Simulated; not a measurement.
```xyz
2
Lattice="2.405 0.000 0.000 -1.202 2.083 0.000 0.000 0.000 27.865" Properties=species:S:1:pos:R:3 subject="Cu-Ni stack of (111) layers: electron–phonon coupling and resistivity" method="DFT PBEsol, scalar-relativistic, plane waves, PAW; PAW set soft_1" program="unnamed code" settings_of_one_run="cutoff 420 eV, 12×12×1 k-mesh, Methfessel-Paxton occupations, smearing width 0.2 eV, 18×18×1 scattering mesh, 3×3×1 q-mesh, PAW set soft 1" cost="10 runs, 12 min in all on 4 threads of Arm Neoverse V1, shared host (the runs of this entry)" notes="In doubt: the program doubts the meshes or the phonons of the coupling sums (in some of the runs), which bears on λ, Tc and transport values. Values taken over the cell’s volume include its vacuum. The program’s warnings: eigensolver not converged and vibrations at or below zero. The structure is a hand-built model. A finer rung stopped at an imaginary mode of its scattering step, so the stability of the lattice, and with it these numbers, is not settled. In the run quoted no mode is imaginary at the wavevectors of the 3×3×1 mesh; another run of the session found or stopped at an imaginary mode. A coarser run stopped at an imaginary mode, so the soft modes hang on the meshes. Only scattering by harmonic phonons counts; impurities, grain boundaries and thermal expansion are left out. The structure was built by hand as an ordered model, and its stability against other phases was not tested." run="PBEsol, q 3×3×1, k 12×12×1, scattering 18×18×1" coupling_constant_lambda="0.172" log_mean_phonon_energy_omega_log="19.2 meV" states_at_the_fermi_level="0.790 states/eV/spin/cell" sheet_resistance_at_300_k="109 Ω per square" change_between_its_two_finest_scattering_meshes="λ 2 %, resistivity at 300 K 4 %" time_of_that_run="2.2 min"
Cu    0.000    0.000    5.502
Ni    0.000    1.388    7.530
```

[Logs are printed without paths, hosts, clocks, repeated set-up lines and the standing remarks that a program may print on its own settings, such as how far it seeks lower states.]

[Hosts, paths, dates, database ids (printed as entryN), source tags and the programs' standing remarks are cut or masked in the printed files.]
